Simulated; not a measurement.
# Calculated records

```
Zr2CCl2 MXene monolayer in a perpendicular field
1.0
     3.41039    0.00000    0.00000
    -1.70519    2.95348    0.00000
     0.00000    0.00000   23.97397
Cl Zr C
2 2 1
Direct
  0.33333 0.66667 0.37541
  0.66667 0.33333 0.62459
  0.66667 0.33333 0.45010
  0.33333 0.66667 0.54990
  0.00000 0.00000 0.50000
# method: plane-wave DFT, PBE-D3(BJ), built-in PAW (and 1 further level or step)
# program: unnamed code
# settings of one run: cutoff 420 eV, 18×18×1 k-mesh, smearing width 0.02585 eV, 1 layers, stack Zr2CCl2 MXene monolayer
# cost: 4 runs, 2.9 min in all on 2 threads of Arm Neoverse V1, shared host (the runs of this entry)
# notes: The program’s warnings: xc potential rough in thin density. The main runs have no spin polarisation; a magnetic state could lie lower and would change these results. Spin-orbit coupling is left out. The MXene’s terminations sit over the metal atoms of its far layer; the site over carbon or nitrogen, which some compounds prefer, was not run.
# gap without field: none
# work function, upper face: 4.19 eV
# equivalent conductor thickness, atoms held: 7.18 Å
```

[Logs are printed without paths, hosts, clocks, repeated set-up lines and the standing remarks that a program may print on its own settings, such as how far it seeks lower states.]

[Hosts, paths, dates, database ids (printed as entryN), source tags and the programs' standing remarks are cut or masked in the printed files.]

[Maps of the electrostatic potential energy from the program leave out the sawtooth potential of an applied field or a dipole correction, so their vacuum need not be flat; planar profiles and work functions include it.]
